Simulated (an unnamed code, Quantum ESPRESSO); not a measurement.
# honeycomb BeS, 1 layer in a field-effect set-up, part 3 of 8

Aim: where the induced charge goes and how the bands change when honeycomb BeS, 1 layer is doped by a gate.

Quantum ESPRESSO 7.5; plane-wave DFT, LDA, GBRV ultrasoft pseudopotentials; geometry by the unnamed code with PAW datasets.

So far. Step 3 (Self-consistent run: neutral sheet, no gate): The run needed 15 iterations to bring the estimated error under 1e-07 Ry.

## Step 6: Bands along a path: neutral sheet, no gate

A bands run reads the converged density and follows the path given under K_POINTS.

g0.bands.in reads:

```
&control
  prefix = 'g0.bands'
  outdir = './out'
  pseudo_dir = './pseudo'
  calculation = 'bands'
  tefield = .true.
  dipfield = .true.
/
&system
  ibrav = 0
  nat = 2
  ntyp = 2
  ecutwfc = 40
  ecutrho = 200
  occupations = 'smearing'
  smearing = 'fd'
  degauss = 0.004
  edir = 3
  emaxpos = 0.251636
  eopreg = 0.01
  eamp = 0.0
  nbnd = 11
/
&electrons
  conv_thr = 1e-07
  mixing_beta = 0.4
  electron_maxstep = 120
  mixing_mode = 'local-TF'
/
ATOMIC_SPECIES
  S   32.0600  s_lda_v1.4.uspp.F.UPF
  Be  9.0122  be_lda_v1.4.uspp.F.UPF
CELL_PARAMETERS angstrom
  3.45753112575276 0.00000000000000 -0.00000000000000
  -1.72876556287638 2.99430978927730 0.00000000000000
  -0.00000000000000 0.00000000000000 22.00000000000000
ATOMIC_POSITIONS crystal
  S   0.666666666667 0.333333333333 0.500000003812
  Be  0.333333333333 0.666666666667 0.499999996188
K_POINTS crystal_b
4
  0.0000000000 0.0000000000 0.0000000000 14
  0.5000000000 0.0000000000 0.0000000000 14
  0.3333333333 0.3333333333 0.0000000000 14
  0.0000000000 0.0000000000 0.0000000000 1
```

Run with:

```bash
cp -r out/g0.save out/g0.bands.save
cp out/g0.xml out/g0.bands.xml
OMP_NUM_THREADS=1 mpirun -n 2 pw.x -nk 2 -in g0.bands.in > g0.bands.out
```

The program printed:

```text
[banner, memory and clock lines left out]
Program PWSCF v.7.5 starts

          URL

     Presently no symmetry can be used with electric field

     Atomic positions and unit cell read from directory:
     ./out/g0.bands.save/

     G-vector sticks info

     bravais-lattice index     =            0
     lattice parameter (alat)  =       6.5338  a.u.
     unit-cell volume          =    1537.0292 (a.u.)^3
     number of atoms/cell      =            2
     number of atomic types    =            2
     number of electrons       =        10.00
     number of Kohn-Sham states=           11
     kinetic-energy cutoff     =      40.0000  Ry
     charge density cutoff     =     200.0000  Ry
     Exchange-correlation=  SLA  PZ   NOGX NOGC
                           (   1   1   0   0   0   0   0)

     celldm(1)=   6.533787  celldm(2)=   0.000000  celldm(3)=   0.000000
     celldm(4)=   0.000000  celldm(5)=   0.000000  celldm(6)=   0.000000

     crystal axes: (cart. coord. in units of alat)
               a(1) = (   1.000000   0.000000  -0.000000 )
               a(2) = (  -0.500000   0.866025   0.000000 )
               a(3) = (  -0.000000   0.000000   6.362922 )

     reciprocal axes: (cart. coord. in units 2 pi/alat)
               b(1) = (  1.000000  0.577350  0.000000 )
               b(2) = ( -0.000000  1.154701 -0.000000 )
               b(3) = (  0.000000  0.000000  0.157161 )

     PseudoPot. # 1 for S  read from file:
     ./pseudo/s_lda_v1.4.uspp.F.UPF
     Pseudo is Ultrasoft + core correction, Zval =  6.0
     Generated by new atomic code, or converted to UPF format
     Using radial grid of  907 points,  6 beta functions with:
                l(1) =   0
                l(2) =   0
                l(3) =   1
                l(4) =   1
                l(5) =   2
                l(6) =   2
     Q(r) pseudized with  8 coefficients,  rinner =    1.300   1.300   1.300
                                                       1.300   1.300

     PseudoPot. # 2 for Be read from file:
     ./pseudo/be_lda_v1.4.uspp.F.UPF
     Pseudo is Ultrasoft, Zval =  4.0
     Generated by new atomic code, or converted to UPF format
     Using radial grid of  769 points,  6 beta functions with:
                l(1) =   0
                l(2) =   0
                l(3) =   0
                l(4) =   1
                l(5) =   1
                l(6) =   2
     Q(r) pseudized with 10 coefficients,  rinner =    1.000   1.000   1.000
                                                       1.000   1.000

     atomic species   valence    mass     pseudopotential
     S                 6.00    32.06000     S ( 1.00)
     Be                4.00     9.01220     Be( 1.00)

     No symmetry found

   Cartesian axes

     site n.     atom                  positions (alat units)
         1        S      tau(   1) = (   0.5000000   0.2886751   3.1814609  )
         2        Be     tau(   2) = (  -0.0000000   0.5773503   3.1814609  )

     number of k points=    43  Fermi-Dirac smearing, width (Ry)=  0.0040
                       cart. coord. in units 2pi/alat
        k(    1) = (   0.0000000   0.0000000   0.0000000), wk =   0.0465116
        k(    2) = (   0.0357143   0.0206197   0.0000000), wk =   0.0465116
        k(    3) = (   0.0714286   0.0412393   0.0000000), wk =   0.0465116
        k(    4) = (   0.1071429   0.0618590   0.0000000), wk =   0.0465116
        k(    5) = (   0.1428571   0.0824786   0.0000000), wk =   0.0465116
        k(    6) = (   0.1785714   0.1030983   0.0000000), wk =   0.0465116
        k(    7) = (   0.2142857   0.1237179   0.0000000), wk =   0.0465116
        k(    8) = (   0.2500000   0.1443376   0.0000000), wk =   0.0465116
        k(    9) = (   0.2857143   0.1649572   0.0000000), wk =   0.0465116
        k(   10) = (   0.3214286   0.1855769   0.0000000), wk =   0.0465116
        k(   11) = (   0.3571429   0.2061965   0.0000000), wk =   0.0465116
        k(   12) = (   0.3928571   0.2268162   0.0000000), wk =   0.0465116
        k(   13) = (   0.4285714   0.2474358   0.0000000), wk =   0.0465116
        k(   14) = (   0.4642857   0.2680555   0.0000000), wk =   0.0465116
        k(   15) = (   0.5000000   0.2886751   0.0000000), wk =   0.0465116
        k(   16) = (   0.4880952   0.3092948   0.0000000), wk =   0.0465116
        k(   17) = (   0.4761905   0.3299144   0.0000000), wk =   0.0465116
        k(   18) = (   0.4642857   0.3505341   0.0000000), wk =   0.0465116
        k(   19) = (   0.4523810   0.3711537   0.0000000), wk =   0.0465116
        k(   20) = (   0.4404762   0.3917734   0.0000000), wk =   0.0465116
        k(   21) = (   0.4285714   0.4123930   0.0000000), wk =   0.0465116
        k(   22) = (   0.4166667   0.4330127   0.0000000), wk =   0.0465116
        k(   23) = (   0.4047619   0.4536324   0.0000000), wk =   0.0465116
        k(   24) = (   0.3928571   0.4742520   0.0000000), wk =   0.0465116
        k(   25) = (   0.3809524   0.4948717   0.0000000), wk =   0.0465116
        k(   26) = (   0.3690476   0.5154913   0.0000000), wk =   0.0465116
        k(   27) = (   0.3571429   0.5361110   0.0000000), wk =   0.0465116
        k(   28) = (   0.3452381   0.5567306   0.0000000), wk =   0.0465116
        k(   29) = (   0.3333333   0.5773503   0.0000000), wk =   0.0465116
        k(   30) = (   0.3095238   0.5361110   0.0000000), wk =   0.0465116
        k(   31) = (   0.2857143   0.4948717   0.0000000), wk =   0.0465116
        k(   32) = (   0.2619048   0.4536324   0.0000000), wk =   0.0465116
        k(   33) = (   0.2380952   0.4123930   0.0000000), wk =   0.0465116
        k(   34) = (   0.2142857   0.3711537   0.0000000), wk =   0.0465116
        k(   35) = (   0.1904762   0.3299144   0.0000000), wk =   0.0465116
        k(   36) = (   0.1666667   0.2886751   0.0000000), wk =   0.0465116
        k(   37) = (   0.1428571   0.2474358   0.0000000), wk =   0.0465116
        k(   38) = (   0.1190476   0.2061965   0.0000000), wk =   0.0465116
        k(   39) = (   0.0952381   0.1649572   0.0000000), wk =   0.0465116
        k(   40) = (   0.0714286   0.1237179   0.0000000), wk =   0.0465116
        k(   41) = (   0.0476190   0.0824786   0.0000000), wk =   0.0465116
        k(   42) = (   0.0238095   0.0412393   0.0000000), wk =   0.0465116
        k(   43) = (   0.0000000   0.0000000   0.0000000), wk =   0.0465116

     Dense  grid:    73477 G-vectors     FFT dimensions: (  30,  30, 192)

     Smooth grid:    52541 G-vectors     FFT dimensions: (  27,  27, 180)

     The potential is recalculated from file :
     ./out/g0.bands.save/charge-density

     negative rho (up, down):  1.042E-04 0.000E+00

     Adding external electric field

     Computed dipole along edir(3) :
        Dipole                0.0001 Ry au,          0.0001 Debye
        Dipole field          0.0000 Ry au,

        Potential amp.       -0.0000 Ry
        Total length         41.1582 bohr

     Starting wfcs are    9 randomized atomic wfcs +    2 random wfcs

     Band Structure Calculation
     Davidson diagonalization with overlap
     c_bands:  1 eigenvalues not converged
     c_bands:  1 eigenvalues not converged
     c_bands:  1 eigenvalues not converged
     c_bands:  1 eigenvalues not converged
     c_bands:  1 eigenvalues not converged
     c_bands:  1 eigenvalues not converged

     ethr =  1.00E-09,  avg # of iterations = 87.7

     End of band structure calculation

          k = 0.0000 0.0000 0.0000 (  6647 PWs)   bands (ev):

  -102.2201 -17.3041  -7.2970  -5.7582  -5.7582  -0.2836   1.1275   1.2519
     1.2519   1.2831   1.7320

          k = 0.0357 0.0206 0.0000 (  6651 PWs)   bands (ev):

  -102.2201 -17.2940  -7.2817  -5.8281  -5.7830  -0.2496   1.1448   1.2009
     1.3125   1.3301   1.8038

          k = 0.0714 0.0412 0.0000 (  6657 PWs)   bands (ev):

  -102.2201 -17.2637  -7.2357  -6.0272  -5.8546  -0.1564   1.1327   1.1955
     1.4095   1.4912   1.9919

          k = 0.1071 0.0619 0.0000 (  6637 PWs)   bands (ev):

  -102.2201 -17.2139  -7.1598  -6.3282  -5.9646  -0.0259   1.0737   1.2747
     1.5251   1.7795   2.2096

          k = 0.1429 0.0825 0.0000 (  6601 PWs)   bands (ev):

  -102.2200 -17.1461  -7.0551  -6.6989  -6.1022   0.1147   1.0415   1.3684
     1.6807   2.1655   2.2795

          k = 0.1786 0.1031 0.0000 (  6613 PWs)   bands (ev):

  -102.2200 -17.0618  -7.1100  -6.9232  -6.2558   0.2328   1.0632   1.4363
     1.8773   2.3129   2.6369

          k = 0.2143 0.1237 0.0000 (  6605 PWs)   bands (ev):

  -102.2200 -16.9638  -7.5372  -6.7666  -6.4151   0.2974   1.1704   1.3810
     2.1153   2.3342   3.1334

          k = 0.2500 0.1443 0.0000 (  6577 PWs)   bands (ev):

  -102.2200 -16.8554  -7.9610  -6.5887  -6.5713   0.3051   1.1312   1.3695
     2.3949   2.4621   3.3665

          k = 0.2857 0.1650 0.0000 (  6559 PWs)   bands (ev):

  -102.2199 -16.7408  -8.3655  -6.7175  -6.3945   0.2784   0.7611   1.6414
     2.7024   2.7165   3.6292

          k = 0.3214 0.1856 0.0000 (  6554 PWs)   bands (ev):

  -102.2199 -16.6255  -8.7370  -6.8485  -6.1911   0.2382   0.3561   1.9682
     3.0157   3.0800   3.9497

          k = 0.3571 0.2062 0.0000 (  6546 PWs)   bands (ev):

  -102.2199 -16.5159  -9.0630  -6.9602  -5.9883  -0.0359   0.1966   2.3396
     3.3814   3.4855   4.3149

          k = 0.3929 0.2268 0.0000 (  6534 PWs)   bands (ev):

  -102.2199 -16.4191  -9.3318  -7.0498  -5.7997  -0.3832   0.1599   2.7492
     3.7883   3.9329   4.7144

          k = 0.4286 0.2474 0.0000 (  6520 PWs)   bands (ev):

  -102.2198 -16.3428  -9.5330  -7.1151  -5.6428  -0.6586   0.1319   3.1906
     4.2238   4.4214   5.1289

          k = 0.4643 0.2681 0.0000 (  6530 PWs)   bands (ev):

  -102.2198 -16.2938  -9.6578  -7.1548  -5.5372  -0.8372   0.1144   3.6497
     4.6568   4.7116   4.9616

          k = 0.5000 0.2887 0.0000 (  6554 PWs)   bands (ev):

  -102.2199 -16.2768  -9.7000  -7.1681  -5.4997  -0.8992   0.1084   3.9882
     4.3763   4.9167   5.4795

          k = 0.4881 0.3093 0.0000 (  6538 PWs)   bands (ev):

  -102.2199 -16.2751  -9.6963  -7.1874  -5.4967  -0.8968   0.1418   3.9935
     4.3801   4.8926   5.4823

          k = 0.4762 0.3299 0.0000 (  6538 PWs)   bands (ev):

  -102.2199 -16.2702  -9.6850  -7.2437  -5.4878  -0.8896   0.2405   4.0090
     4.3913   4.8125   5.4909

          k = 0.4643 0.3505 0.0000 (  6526 PWs)   bands (ev):

  -102.2198 -16.2621  -9.6663  -7.3336  -5.4732  -0.8782   0.4011   4.0346
     4.4095   4.6639   5.5066

          k = 0.4524 0.3712 0.0000 (  6530 PWs)   bands (ev):

  -102.2198 -16.2511  -9.6401  -7.4518  -5.4532  -0.8630   0.6182   4.0696
     4.4336   4.4516   5.5339

          k = 0.4405 0.3918 0.0000 (  6532 PWs)   bands (ev):

  -102.2198 -16.2376  -9.6065  -7.5921  -5.4286  -0.8453   0.8856   4.1131
     4.1997   4.4625   5.5776

          k = 0.4286 0.4124 0.0000 (  6536 PWs)   bands (ev):

  -102.2198 -16.2222  -9.5656  -7.7481  -5.3999  -0.8261   1.1966   3.9342
     4.1635   4.4943   5.6395

          k = 0.4167 0.4330 0.0000 (  6516 PWs)   bands (ev):

  -102.2198 -16.2053  -9.5176  -7.9137  -5.3682  -0.8069   1.5448   3.6739
     4.2185   4.5268   5.7189

          k = 0.4048 0.4536 0.0000 (  6528 PWs)   bands (ev):

  -102.2198 -16.1878  -9.4625  -8.0831  -5.3347  -0.7894   1.9236   3.4314
     4.2744   4.5576   5.8148

          k = 0.3929 0.4743 0.0000 (  6524 PWs)   bands (ev):

  -102.2198 -16.1704  -9.4007  -8.2513  -5.3008  -0.7752   2.3265   3.2155
     4.3249   4.5845   5.9261

          k = 0.3810 0.4949 0.0000 (  6536 PWs)   bands (ev):

  -102.2198 -16.1539  -9.3327  -8.4134  -5.2682  -0.7655   2.7461   3.0328
     4.3612   4.6064   6.0516

          k = 0.3690 0.5155 0.0000 (  6552 PWs)   bands (ev):

  -102.2199 -16.1394  -9.2594  -8.5648  -5.2388  -0.7609   2.8879   3.1723
     4.3728   4.6212   6.0750

          k = 0.3571 0.5361 0.0000 (  6546 PWs)   bands (ev):

  -102.2199 -16.1278  -9.1833  -8.6998  -5.2150  -0.7608   2.7840   3.5873
     4.3541   4.6218   5.8854

          k = 0.3452 0.5567 0.0000 (  6556 PWs)   bands (ev):

  -102.2199 -16.1202  -9.1125  -8.8075  -5.1990  -0.7633   2.7222   3.9467
     4.3148   4.5968   5.7096

          k = 0.3333 0.5774 0.0000 (  6540 PWs)   bands (ev):

  -102.2199 -16.1174  -9.0773  -8.8555  -5.1931  -0.7651   2.7020   4.1034
     4.3067   4.5677   5.6315

          k = 0.3095 0.5361 0.0000 (  6552 PWs)   bands (ev):

  -102.2199 -16.1300  -9.1580  -8.7206  -5.2204  -0.7484   2.7765   3.8898
     4.0372   4.5280   5.9699

          k = 0.2857 0.4949 0.0000 (  6559 PWs)   bands (ev):

  -102.2199 -16.1706  -9.2162  -8.4940  -5.3087  -0.6743   2.9774   3.4909
     3.5965   4.2571   5.4227

          k = 0.2619 0.4536 0.0000 (  6567 PWs)   bands (ev):

  -102.2199 -16.2409  -9.1868  -8.2378  -5.4583  -0.5180   2.9878   3.1734
     3.2595   3.9415   4.7919

          k = 0.2381 0.4124 0.0000 (  6565 PWs)   bands (ev):

  -102.2199 -16.3384  -9.0644  -7.9615  -5.6575  -0.2736   2.4870   2.7507
     3.5187   3.6327   4.2057

          k = 0.2143 0.3712 0.0000 (  6547 PWs)   bands (ev):

  -102.2199 -16.4574  -8.8537  -7.6707  -5.8885   0.0493   2.0158   2.3507
     3.3294   3.4381   3.6822

          k = 0.1905 0.3299 0.0000 (  6577 PWs)   bands (ev):

  -102.2200 -16.5899  -8.5640  -7.3715  -6.1327   0.4303   1.5826   1.9925
     3.0135   3.0816   3.2371

          k = 0.1667 0.2887 0.0000 (  6583 PWs)   bands (ev):

  -102.2200 -16.7275  -8.2079  -7.0710  -6.3741   0.8371   1.1915   1.6880
     2.6674   2.7290   2.8867

          k = 0.1429 0.2474 0.0000 (  6571 PWs)   bands (ev):

  -102.2200 -16.8620  -7.8004  -6.7779  -6.6008   0.8439   1.2089   1.4445
     2.3254   2.4593   2.5955

          k = 0.1190 0.2062 0.0000 (  6599 PWs)   bands (ev):

  -102.2200 -16.9866  -7.3594  -6.8037  -6.5020   0.5402   1.2668   1.4261
     2.0234   2.3272   2.3348

          k = 0.0952 0.1650 0.0000 (  6603 PWs)   bands (ev):

  -102.2200 -17.0956  -6.9765  -6.9079  -6.2545   0.2794   1.1570   1.4204
     1.7721   2.0674   2.3099

          k = 0.0714 0.1237 0.0000 (  6625 PWs)   bands (ev):

  -102.2201 -17.1846  -7.1147  -6.4765  -6.0468   0.0599   1.1141   1.3180
     1.5744   1.8065   2.2443

          k = 0.0476 0.0825 0.0000 (  6633 PWs)   bands (ev):

  -102.2201 -17.2503  -7.2154  -6.1068  -5.8896  -0.1165   1.1315   1.2174
     1.4298   1.5461   2.0796

          k = 0.0238 0.0412 0.0000 (  6655 PWs)   bands (ev):

  -102.2201 -17.2906  -7.2765  -5.8507  -5.7915  -0.2386   1.1506   1.1922
     1.3249   1.3458   1.8268

          k = 0.0000 0.0000 0.0000 (  6647 PWs)   bands (ev):

  -102.2201 -17.3041  -7.2970  -5.7582  -5.7582  -0.2836   1.1275   1.2519
     1.2519   1.2831   1.7320

     XML data file, pseudopotentials, collected wavefunctions

```

Read from the output:

- conduction bottom, on the run's zero: -0.8992 eV

Band numbers count within the set of bands kept for display. The electronic bands at the labelled points (eV, zero at the highest filled level of the SCF mesh; v1 is the highest filled band, c1 the lowest empty one):

```tsv
point	v3	v2	v1	c1	c2	c3	c4
Γ	-2.10	-0.56	-0.56	4.91	6.32	6.45	6.45
halfway	-2.77	-1.40	-1.38	5.50	6.32	6.56	7.59
M	-4.51	-1.97	-0.31	4.29	5.30	9.18	9.57
halfway	-4.32	-2.72	-0.17	4.39	6.74	8.87	9.41
K	-3.88	-3.66	0.00	4.43	7.90	9.30	9.50
halfway	-3.01	-1.88	-1.18	6.03	6.38	6.88	7.86
Γ	-2.10	-0.56	-0.56	4.91	6.32	6.45	6.45
```

The electronic bands as a text plot (rows in eV, shown from -4.5 to 6.9 only):

```
    6.7 |++++++++++++              +               ++++++++++++++
    6.2 |+++++++++++             ++                 ++++ ++++++++
    5.7 |          ++++         +                  +    +
    5.3 |  ++++++++ ++++++++++++                 ++      +++++
    4.8 |++             ++                    +++             +++
    4.3 |                 ++++++++++++++++++++
    3.8 |
    3.4 |
    2.9 |
    2.4 |
    1.9 |
    1.4 |
    1.0 |
    0.5 |
    0.0 |                         ************
   -0.5 |****           **********            *****           ***
   -0.9 |  ******    ***                           *     *****
   -1.4 |     ** ****                               *****  **
   -1.9 |********    ***********                    **   ********
   -2.4 |        **             ***              ***    *
   -2.8 |          *               ***        ***   ****
   -3.3 |           ***               **  ****     *
   -3.8 |              *               ************
   -4.3 |               ***************
         Γ                   M           K                      Γ
```

Along this path the valence top lies at K and the conduction bottom at M.

(Continued in part 4 of 8.)

[Logs are printed without paths, hosts, clocks, repeated set-up lines and the standing remarks that a program may print on its own settings, such as how far it seeks lower states.]

[Hosts, paths, dates, database ids (printed as entryN), source tags and the programs' standing remarks are cut or masked in the printed files.]

[Maps of the electrostatic potential energy from the unnamed code leave out the sawtooth potential of an applied field or a dipole correction, so their vacuum need not be flat; planar profiles and work functions include it.]
